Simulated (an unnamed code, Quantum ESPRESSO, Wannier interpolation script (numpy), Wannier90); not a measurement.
# 1T NiSe2 monolayer: spin Hall conductivity from Wannier functions, part 2 of 2

Wanted: a Wannier model of 1T NiSe2 monolayer with spin–orbit coupling and its spin Hall conductivity.

Quantum ESPRESSO and Wannier90; PBE, plane waves, spinors with spin–orbit coupling; Wannier interpolation.

So far. Step 4 (The state with spin–orbit coupling): The run, held to time reversal, converged; its Fermi energy lies at 0.62 eV on this program's zero.

## Step 8: Wannier90

Level of this step: PBE plane-wave DFT on spinors with spin-orbit coupling, PseudoDojo norm-conserving fully relativistic potentials; Wannier functions (Wannier90).

The subspace is chosen for smoothness across the zone with the frozen states kept; with no localisation steps the functions are the projections of the trial orbitals on that subspace.

w.win

```
num_wann = 28
num_bands = 94
exclude_bands = 1-28
dis_win_max = 20.85
dis_froz_max = 3.75
dis_num_iter = 40
dis_conv_tol = 1e-7
dis_mix_ratio = 0.8
num_iter = 0
conv_tol = 1e-6
conv_window = 4
num_print_cycles = 50
guiding_centres = true
spinors = true
spn_formatted = true
write_u_matrices = true
begin projections
f=0.000000,0.000000,0.500000:s;d
f=0.333333,0.666667,0.578559:s;p
f=0.666667,0.333333,0.421441:s;p
end projections
begin unit_cell_cart
ang
 3.53622873 0.00000000 -0.00000000
 -1.76811437 3.06246392 0.00000000
 -0.00000000 0.00000000 15.82000000
end unit_cell_cart
begin atoms_frac
Ni 0.00000000 0.00000000 0.50000000
Se 0.33333333 0.66666667 0.57855926
Se 0.66666667 0.33333333 0.42144074
end atoms_frac
mp_grid = 5 5 1
begin kpoints
 0.0000000000 0.0000000000 0.0000000000
 0.0000000000 0.2000000000 0.0000000000
 0.0000000000 0.4000000000 0.0000000000
 ... (the rest of the uniform mesh)
end kpoints
```

The run is started by

```bash
OMP_NUM_THREADS=1 mpirun -n 4 wannier90.x w > wannier90.out
```

What it wrote:

```text
[excerpt: banners, tables of k-points and intermediate centres left out]
                                    SYSTEM
                                    ------
                              Lattice Vectors (Ang)
                    a_1     3.536229   0.000000  -0.000000
                    a_2    -1.768114   3.062464   0.000000
                    a_3    -0.000000   0.000000  15.820000
                   Unit Cell Volume:     171.32384  (Ang^3)
                        Reciprocal-Space Vectors (Ang^-1)
                    b_1     1.776804   1.025838   0.000000
                    b_2    -0.000000   2.051677  -0.000000
                    b_3     0.000000   0.000000   0.397167
 *----------------------------------------------------------------------------*
 |   Site       Fractional Coordinate          Cartesian Coordinate (Ang)     |
 +----------------------------------------------------------------------------+
 | ni   1   0.00000   0.00000   0.50000   |    0.00000   0.00000   7.91000    |
 | se   1   0.33333   0.66667   0.57856   |   -0.00000   2.04164   9.15281    |
 | se   2   0.66667   0.33333   0.42144   |    1.76811   1.02082   6.66719    |
 *----------------------------------------------------------------------------*
                                ------------
[... cut ...]
  WF centre and spread   10  ( -0.000000,  0.000000,  7.910000 )     0.53418726
  WF centre and spread   11  ( -0.000000,  0.000000,  7.910000 )     0.53418744
  WF centre and spread   12  (  0.000000, -0.000000,  7.910000 )     0.53418744
  WF centre and spread   13  ( -0.000017,  2.041652,  9.128658 )     1.16963096
  WF centre and spread   14  ( -0.000017,  2.041652,  9.128658 )     1.16963096
  WF centre and spread   15  ( -0.000000,  2.041643,  9.172337 )     1.88055924
  WF centre and spread   16  ( -0.000000,  2.041643,  9.172337 )     1.88055924
  WF centre and spread   17  (  0.000017,  2.052798,  9.103330 )     1.92227240
  WF centre and spread   18  (  0.000017,  2.052798,  9.103330 )     1.92227240
  WF centre and spread   19  ( -0.000000,  2.029986,  9.103328 )     1.92231808
  WF centre and spread   20  ( -0.000000,  2.029986,  9.103328 )     1.92231808
  WF centre and spread   21  (  1.768131,  1.020812,  6.691342 )     1.16963094
  WF centre and spread   22  (  1.768131,  1.020812,  6.691342 )     1.16963094
  WF centre and spread   23  (  1.768114,  1.020821,  6.647663 )     1.88055922
  WF centre and spread   24  (  1.768114,  1.020821,  6.647663 )     1.88055922
  WF centre and spread   25  (  1.768097,  1.009666,  6.716670 )     1.92227238
  WF centre and spread   26  (  1.768097,  1.009666,  6.716670 )     1.92227238
  WF centre and spread   27  (  1.768115,  1.032478,  6.716672 )     1.92231806
  WF centre and spread   28  (  1.768115,  1.032478,  6.716672 )     1.92231806
  Sum of centres and spreads ( 14.144915, 24.499711,221.480000 )    36.84997025
         Spreads (Ang^2)       Omega I      =    26.490156295
        ================       Omega D      =     0.039173352
                               Omega OD     =    10.320640619
    Final Spread (Ang^2)       Omega Total  =    36.849970265
 Writing checkpoint file w.chk... done
 *---------------------------------------------------------------------------*
 |                               PLOTTING                                    |
 *---------------------------------------------------------------------------*
 *===========================================================================*
 *===========================================================================*
 All done: wannier90 exiting
```

Wannier90's subspace iteration was stopped at its cap, which is common practice; the check of the interpolation is the first test of the model.

Numbers from this step:

```
gauge-invariant spread : 26.49 Å²
diagonal spread        : 0.03917 Å²
off-diagonal spread    : 10.32 Å²
total spread           : 36.85 Å²
```

## Step 9: Check of the interpolation

Before any sum the model is held against the path.

w.win

```
(the same file with)
geninterp = true
```

The run is started by

```bash
OMP_NUM_THREADS=1 postw90.x w > geninterp.out
```

What it wrote:

```text
[excerpt: banners, tables of k-points and intermediate centres left out]
                                    SYSTEM
                                    ------
                              Lattice Vectors (Ang)
                    a_1     3.536229   0.000000  -0.000000
                    a_2    -1.768114   3.062464   0.000000
                    a_3    -0.000000   0.000000  15.820000
                   Unit Cell Volume:     171.32384  (Ang^3)
                        Reciprocal-Space Vectors (Ang^-1)
                    b_1     1.776804   1.025838   0.000000
                    b_2    -0.000000   2.051677  -0.000000
                    b_3     0.000000   0.000000   0.397167
 *----------------------------------------------------------------------------*
 |   Site       Fractional Coordinate          Cartesian Coordinate (Ang)     |
 +----------------------------------------------------------------------------+
 | ni   1   0.00000   0.00000   0.50000   |    0.00000   0.00000   7.91000    |
 | se   1   0.33333   0.66667   0.57856   |   -0.00000   2.04164   9.15281    |
 | se   2   0.66667   0.33333   0.42144   |    1.76811   1.02082   6.66719    |
 *----------------------------------------------------------------------------*
 *-------------------------------- POSTW90 -----------------------------------*
 |  Number of Wannier Functions               :                28             |
 |  Number of electrons per state             :                 1             |
 |  Scissor shift applied to conduction bands :             0.000             |
 |  Number of valence bands                   :       not defined             |
 |  Fermi energy (eV)                         :             0.000             |
 |  Output verbosity (1=low, 5=high)          :                 1             |
[... cut ...]
 *----------------------------------------------------------------------------*
 *----------------------------------------------------------------------------*
 *------------------------Generic Band Interpolation--------------------------*
 |  Compute Properties at given k-points      :                 T             |
 |  Calculate band gradients                  :                 F             |
 |  Write data into a single file             :                 T             |
 *----------------------------------------------------------------------------*
 *---------------------------------- K-MESH ----------------------------------*
 +----------------------------------------------------------------------------+
 |                    Distance to Nearest-Neighbour Shells                    |
 |                    ------------------------------------                    |
 |          Shell             Distance (Ang^-1)          Multiplicity         |
 |          -----             -----------------          ------------         |
 +----------------------------------------------------------------------------+
 | The b-vectors are chosen automatically                                     |
 | The following shells are used:                       1,  2                 |
 +----------------------------------------------------------------------------+
 |                        Shell   # Nearest-Neighbours                        |
 |                        -----   --------------------                        |
 |                          1               2                                 |
 |                          2               6                                 |
 +----------------------------------------------------------------------------+
 | Completeness relation is fully satisfied [Eq. (B1), PRB 56, 12847 (1997)]  |
 +----------------------------------------------------------------------------+
 |                  b_k Vectors (Ang^-1) and Weights (Ang^2)                  |
 |                  ----------------------------------------                  |
 |            No.         b_k(x)      b_k(y)      b_k(z)        w_b           |
 |            ---        --------------------------------     --------        |
 +----------------------------------------------------------------------------+
 |                           b_k Directions (Ang^-1)                          |
 |                           -----------------------                          |
 |            No.           x           y           z                         |
 |            ---        --------------------------------                     |
 +----------------------------------------------------------------------------+
 Reading restart information from file w.chk :
 written on   at 20:36:17 ... done
 *---------------------------------------------------------------------------*
 |                      Generic Band Interpolation routines                  |
 *---------------------------------------------------------------------------*
 |                                All done.                                  |
 *---------------------------------------------------------------------------*
 *===========================================================================*
 *===========================================================================*
 All done: postw90 exiting
```

Hardware: 1 MPI rank.

Wannier model against the run's bands. The electronic bands at the labelled points (eV, zero at the Fermi level; # counts the bands kept):

| point | #15 | #16 | #17 | #18 | #19 | #20 | #21 | #22 |
| --- | --- | --- | --- | --- | --- | --- | --- | --- |
| Γ | -0.36 | -0.36 | -0.07 | -0.07 | 1.22 | 1.22 | 1.41 | 1.41 |
| halfway | -1.19 | -1.19 | -0.90 | -0.90 | 0.01 | 0.01 | 1.18 | 1.18 |
| M | -2.17 | -2.17 | -2.15 | -2.15 | 0.66 | 0.66 | 1.15 | 1.15 |
| halfway | -1.95 | -1.95 | -1.78 | -1.78 | 0.38 | 0.38 | 0.64 | 0.64 |
| K | -1.85 | -1.85 | -1.79 | -1.79 | 0.27 | 0.27 | 0.33 | 0.33 |
| halfway | -1.64 | -1.64 | -0.76 | -0.76 | 0.31 | 0.31 | 0.57 | 0.57 |
| Γ | -0.36 | -0.36 | -0.07 | -0.07 | 1.22 | 1.22 | 1.41 | 1.41 |

The same for DFT:

| point | #15 | #16 | #17 | #18 | #19 | #20 | #21 | #22 |
| --- | --- | --- | --- | --- | --- | --- | --- | --- |
| Γ | -0.36 | -0.36 | -0.07 | -0.07 | 1.22 | 1.22 | 1.41 | 1.41 |
| M | -2.17 | -2.17 | -2.14 | -2.14 | 0.67 | 0.67 | 1.14 | 1.14 |
| K | -1.84 | -1.84 | -1.78 | -1.78 | 0.25 | 0.25 | 0.31 | 0.31 |
| Γ | -0.36 | -0.36 | -0.07 | -0.07 | 1.22 | 1.22 | 1.41 | 1.41 |

Numbers from this step:

* miss along the path near the Fermi energy, r.m.s.: 0.0157 eV
* miss along the path near the Fermi energy, largest: 0.0575 eV

## Step 10: Interpolation on dense meshes

The spin Berry curvature peaks sharply where spin–orbit coupling splits states near the Fermi energy, so the sum is repeated on finer meshes, and a temperature smooths the occupation step.

A script takes Wannier90's subspace and gauge as they are, with no iterations of its own, and reads the exact spin matrices. Pairs of states closer than 0.02 eV are damped in the spin and orbital sums (the key broadening serves the optics alone). Meshes are rounded to multiples of the Wannier mesh, and the results are averaged over the point group, which imposes its zeros and equalities. The cell holds 15.8 Å along the normal, vacuum included. Logs give S/cm of that cell; tables and results give the sheet's conductance, and components with a current or field along the normal have no meaning.

berry.in

```
seed = w
model = wannier90
reduce_mesh = true
fermi_energy = 0.68475
temperature = 100
threads = 4
meshes = 55 55 1  115 115 1  170 170 1
outer_window = -14.57 20.85
frozen_window = -14.57 3.75
broadening = 0.2
```

The run is started by

```bash
python berry.py berry.in
```

What it wrote:

```text
Wannier interpolation of Berry-phase quantities

 bands 94, functions 28, k-points 25 (5 5 1), neighbours 8
 states in the outer window: 82 to 92; frozen: 26 to 26
 subspace: Omega_I = 26.4902 A^2 [...]; least singular value of the projections 4.31e-01; [...]; share on the trial orbitals 0.9627
 total spread 36.8500 A^2
   n      centre (A)                     spread (A^2)
   1    0.0000    0.0000    7.9100     1.9954
   2    0.0000    0.0000    7.9100     1.9954
   3    0.0000    0.0000    7.9100     0.5230
   4    0.0000    0.0000    7.9100     0.5230
   5    0.0000    0.0000    7.9100     0.5243
   6    0.0000    0.0000    7.9100     0.5243
[...]
sums are averaged over 24 operations of the point group (12 with time reversal)
 model ready after 1 s

 anomalous Hall conductivity at the Fermi level (S/cm)
   mesh            T = 0: yz          zx          xy    |  T: yz          zx          xy       seconds   points summed
   55   55    1          0.0         0.0         0.0  |         0.0         0.0         0.0       1.0      3025
  115  115    1          0.0         0.0         0.0  |         0.0         0.0         0.0       0.5      1400
  170  170    1          0.0         0.0         0.0  |         0.0         0.0         0.0       1.0      2850
 mesh 55 55 1: spin Hall z:xy x:yz y:zx      11.4       0.8       2.7; orbital    -512.2    -178.5    -185.9; Nernst   0.000   0.000   0.000
 mesh 115 115 1: spin Hall z:xy x:yz y:zx      11.2       0.8       2.7; orbital    -514.0    -178.6    -186.7; Nernst   0.000   0.000   0.000
 mesh 170 170 1: spin Hall z:xy x:yz y:zx      11.0       0.8       2.7; orbital    -515.3    -178.7    -187.2; Nernst   0.000   0.000   0.000
 largest part removed by the averaging on the shifted mesh 55 55 1 (noise of model and mesh): ahc 0, shc 0, ohc 0

 at the Fermi level, T = 100 K: states below 22.085, density of states 2.030 /eV a cell
[...]
plasma energies xx yy zz (eV):    1.435    1.435    0.000
[...]
spin Hall conductivity ((hbar/e) S/cm); rows current, columns field
   x        -1.5        0.0        0.0
             0.0        1.5        0.8
             0.0       -2.7        0.0
   y         0.0        1.5       -0.8
             1.5        0.0        0.0
             2.7        0.0        0.0
   z         0.0       11.0        0.0
           -11.0        0.0        0.0
             0.0        0.0        0.0
 orbital (atom-centred) Hall conductivity ((hbar/e) S/cm); rows current, columns field
   x        36.9        0.0        0.0
             0.0      -36.9     -178.7
             0.0      187.2        0.0
   y         0.0      -36.9      178.7
           -36.9        0.0        0.0
          -187.2        0.0        0.0
   z         0.0     -515.3        0.0
           515.3        0.0        0.0
             0.0        0.0        0.0
[...]
done after 3 s
```

Wall time 3.6 s (4 threads); peak memory 0.19 GiB; 11 s of CPU time.

The coarse mesh showed a gap, so the Fermi energy was left as typed; on the dense mesh the bands cross it and the electron count is off, so these sums are not taken as properties.

This step gave:

```
least singular value of the projections            : 0.4310
miss along the path near the Fermi energy, r.m.s.  : 0.0157 eV
miss along the path near the Fermi energy, largest : 0.0575 eV
```

## Step 11: Outcome

```yaml
hall_conductivities: none obtained
```

No Hall value is taken from this chain: the electron count at the typed Fermi energy is off, as told above.

[Logs and program files are shortened in this print: banners, set-up blocks, solver, clock and traceback lines can be left out without a mark of their own.]

[Logs are printed without paths, hosts, clocks, repeated set-up lines and the standing remarks that a program may print on its own settings, such as how far it seeks lower states.]

[Hosts, paths, dates, database ids (printed as entryN), source tags and the programs' standing remarks are cut or masked in the printed files.]

[Where a cell is said to come from a database of computed structures, the database is the Materials Project.]

[Lattice constants of own cells that a recipe calls measured were typed without a cited source.]

[This study's Quantum ESPRESSO runs used version 7.5.]
